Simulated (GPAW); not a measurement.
# Screening of a field by 1T-NiS2 monolayer, part 2 of 2

Aim: the dipole that a field along the normal induces in 1T-NiS2 monolayer.

GPAW 26.7.0; GPAW, PAW setups; layer in a repeated cell with vacuum, relaxation of atoms and in-plane cell (the session's first sound run).

So far. Step 8 (Field on): The dipole is now 0.0241 e Å, against 4.0e-4 in the run without a field.

**9. In a field (continued)**

Electrostatic potential energy of an electron (without an applied field's), less the Fermi level, planar mean against z:

z (Å), electrostatic potential energy of an electron (without an applied field's), less the Fermi level, planar mean (eV) and a bar from the least value:
```
      0.0        5.6 #############################
      0.5        6.0 ##############################
      1.0        6.0 ##############################
      1.5        6.0 ##############################
      2.0        6.0 ##############################
      2.5        6.0 ##############################
      3.0        6.0 ##############################
      3.5        6.0 ##############################
      4.0        6.0 ##############################
      4.5        6.0 ##############################
      5.0        6.0 ##############################
      5.5        6.0 ##############################
      6.0        6.0 ##############################
      6.5        6.0 ##############################
      7.0        5.9 ##############################
      7.5        5.5 #############################
      8.0        3.8 ###########################
      8.5       -3.3 ##################
      9.0      -16.7 
      9.5       -7.9 ############
     10.0       -9.5 ##########
     10.5       -8.2 ###########
     11.0      -10.7 ########
     11.5      -14.7 ###
     12.0       -0.8 #####################
     12.5        3.8 ###########################
     13.0        4.8 ############################
     13.5        5.1 #############################
     14.0        5.1 #############################
     14.5        5.1 #############################
     15.0        5.1 #############################
     15.5        5.1 #############################
     16.0        5.1 #############################
     16.5        5.1 #############################
     17.0        5.1 #############################
     17.5        5.1 #############################
     18.0        5.1 #############################
     18.5        5.1 #############################
     19.0        5.1 #############################
     19.5        5.1 #############################
     20.0        5.2 #############################
```

The dipole is now 0.0481 e Å, against 4.0e-4 in the run without a field.

**10. Field on**

Input file run.py:

```python
import json
import numpy as np
from ase import Atoms
from gpaw import GPAW, PW
from gpaw.external import ConstantElectricField

slab = Atoms(
    ['S', 'Ni', 'S'],
    positions=[
        [1.67657, 0.96797, 9.00000],
        [0.00000, 0.00000, 10.17643],
        [-0.00000, 1.93593, 11.35285]],
    cell=[[3.35314, 0.0, 0.0], [-1.67657, 2.90391, 0.0], [0.0, 0.0, 20.3528]],
    pbc=[True, True, False])

slab.calc = GPAW(mode=PW(400), xc='PBE', kpts={'size': (9, 9, 1), 'gamma': True},
                 occupations={'name': 'fermi-dirac', 'width': 0.05}, nbands='160%',
                 convergence={'density': 1e-05}, maxiter=200,
                 poissonsolver={'dipolelayer': 'xy'},
                 external=ConstantElectricField(0.3, [0, 0, 1]),
                 symmetry={'tolerance': 1e-3}, txt='slab.txt')
result = {}
energy = slab.get_potential_energy()
fermi = slab.calc.get_fermi_level()
v = slab.calc.get_electrostatic_potential().mean((0, 1)) - fermi
n = slab.calc.get_pseudo_density().mean((0, 1))
L = slab.cell[2, 2]
z = np.arange(len(v)) * L / len(v)
low, high = slab.positions[:, 2].min(), slab.positions[:, 2].max()
below, above = np.interp([low - 6.8, high + 6.8], z, v)
slopes = [np.interp(x, z, np.gradient(v, z)) for x in (low - 6.8, high + 6.8)]
eps = np.array([[slab.calc.get_eigenvalues(k, s) for k in range(len(slab.calc.get_ibz_k_points()))]
                for s in range(slab.calc.get_number_of_spins())]) - fermi
top, bottom = eps[eps < 0].max(), eps[eps > 0].min()
dipole = slab.get_dipole_moment()[2]
print(f'energy {energy:.4f} eV, Fermi level {fermi:.4f} eV, dipole {dipole:.5f} e A')
print(f'potential 6.8 A off the faces, from the Fermi level: lower {below:.4f} eV, upper {above:.4f} eV')
print(f'slope of the potential there: lower {slopes[0]:.5f}, upper {slopes[1]:.5f} eV/A')
print(f'nearest levels on the mesh: {top:.4f} and {bottom:.4f} eV')
print('magnetic moment', round(slab.get_magnetic_moment(), 3))
result.update(energy=energy, fermi=fermi, dipole=dipole, below=below, above=above, slopes=slopes, edges=[top, bottom],
              z=z.tolist(), v=v.tolist(), n=n.tolist(), positions=slab.positions.tolist(),
              forces=slab.get_forces(apply_constraint=False).tolist(), moments=slab.get_magnetic_moments().tolist())
json.dump(result, open('result.json', 'w'))
```

Launch:

```
OMP_NUM_THREADS=1 OPENBLAS_NUM_THREADS=1 python run.py
```

Run time: 74 s. Hardware: 1 thread of Arm Neoverse V2, shared host; peak memory 0.25 GiB.

Electrostatic potential energy of an electron (without an applied field's), less the Fermi level, planar mean against z:

| z (Å) | electrostatic potential energy of an electron (without an applied field's), less the Fermi level, planar mean (eV) |
| --- | --- |
| 0 | 5.56 |
| 1 | 6.23 |
| 2 | 6.23 |
| 3 | 6.23 |
| 4 | 6.23 |
| 5 | 6.23 |
| 6 | 6.23 |
| 7 | 6.12 |
| 8 | 4.03 |
| 9 | -16.6 |
| 10 | -9.45 |
| 11 | -10.8 |
| 12 | -1.02 |
| 13 | 4.63 |
| 14 | 4.88 |
| 15 | 4.89 |
| 16 | 4.89 |
| 17 | 4.89 |
| 18 | 4.89 |
| 19 | 4.89 |
| 20 | 4.97 |

The dipole is now 0.0722 e Å, against 4.0e-4 in the run without a field.

**11. The series**

The members are put on one axis.

This step: induced dipole against applied field (GPAW 26.7.0).

The dipole along the normal by field:

| field (V/Å) | dipole along the normal (e·Å) |
| --- | --- |
| -0.200 | -0.0481 |
| -0.100 | -0.0241 |
| -0.050 | -0.0120 |
| 0.000 | 4.0e-4 |
| 0.050 | 0.0120 |
| 0.100 | 0.0241 |
| 0.200 | 0.0481 |
| 0.300 | 0.0722 |

**12. Summary of results**

- work function, upper and lower face (Fermi level placed in the gap by the smearing): 5.553 and 5.561 eV
- ionisation energy from the upper face (highest filled level on the mesh): 5.83 eV
- electron affinity from the upper face (lowest empty Kohn-Sham level on the mesh): 5.21 eV
- dipole along the normal: 4.0e-4 e Å
- induced dipole per field: 0.241 e Å per V/Å
- out-of-plane polarisability per area, α/(ε0 A): 4.47 Å

**Reading.** The field induces 0.241 e Å per V/Å, a polarisable thickness α/(ε0 A) of 4.47 Å beside 2.35 Å between the outermost nuclei. A perfect conductor would give the distance between its two image planes; a dielectric of thickness t gives t(1 - 1/ε). The levels nearest the Fermi level on the mesh lie 0.619 eV apart, so the slab is gapped there: the smearing puts the Fermi level inside the gap, and from either face the ionisation energy is the work function plus 0.28 eV. Both are Kohn-Sham levels on the mesh, and semilocal gaps are too small, so the affinity tends to come out too large and the ionisation energy too small. The induced dipole is linear in the field over this range. The small printed dipole stands for a step of -7.4 meV from the lower to the upper face, and the probes find -8.3 meV; values this small are near the numerical noise of both. The runs had no spin polarisation, so a magnetic state, which thin layers of d-metal atoms can have, wasn't tested. The layer's cell and atoms come from the relaxation; spin-orbit coupling and temperature are left out.

[Logs are printed without paths, hosts, clocks, repeated set-up lines and the standing remarks that a program may print on its own settings, such as how far it seeks lower states.]

[Hosts, paths, dates, database ids (printed as entryN), source tags and the programs' standing remarks are cut or masked in the printed files.]
